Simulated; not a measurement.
Computed results, one entry a study.

Stack of Ti2CO2 MXene under W2CCl2 MXene, shifted by a third of the diagonal in a perpendicular field. The cell holds 10 atoms: 2 O, 2 Ti, 2 C, 2 Cl and 2 W. Cell: a = 2.926 Å, b = 2.926 Å, c = 31.550 Å, α = 90.0°, β = 90.0°, γ = 120.0°. Regions: layer 1: Ti2CO2 MXene, 5 atoms (2 O, 2 Ti and 1 C); layer 2: W2CCl2 MXene, 5 atoms (2 Cl, 2 W and 1 C). Vacuum lies along c. The calculation used plane-wave DFT, RPBE-D3(BJ), built-in PAW (and 3 further levels or steps), with cutoff 420 eV, 18×18×1 k-mesh, smearing width 0.05 eV, 2 layers in one of its runs. The gap without field is none, the work function, upper face is 3.89 eV and the step between the vacuum levels is -2.18 eV. The equivalent conductor thickness, atoms held is 15.0 Å. The equivalent conductor thickness, atoms relaxed is 15.3 Å. It took 11 runs, 9.7 min in all on 4 threads of Arm Neoverse V2, shared host (the runs of this entry). The induced dipole equals that of a perfect conductor 14.99 Å thick, while the outer atoms lie 13.55 Å apart. The two faces differ: the vacuum level above lies 2.18 eV lower than the one below. The program's warnings: xc potential rough in thin density. There is no gap over 0.03 eV, with or without the field. The main runs have no spin polarisation; a magnetic state could lie lower and would change these results. Spin-orbit coupling is left out, which matters for the bands of elements this heavy. RPBE with D3(BJ) overbinds, and the relaxed cell is some per cent too small. The MXene's terminations sit over the metal atoms of its far layer; the site over carbon or nitrogen, which some compounds prefer, was not run.

[Hosts, paths, dates, database ids (printed as entryN), source tags and the programs' standing remarks are cut or masked in the printed files.]

[Maps of the electrostatic potential energy from the program leave out the sawtooth potential of an applied field or a dipole correction, so their vacuum need not be flat; planar profiles and work functions include it.]
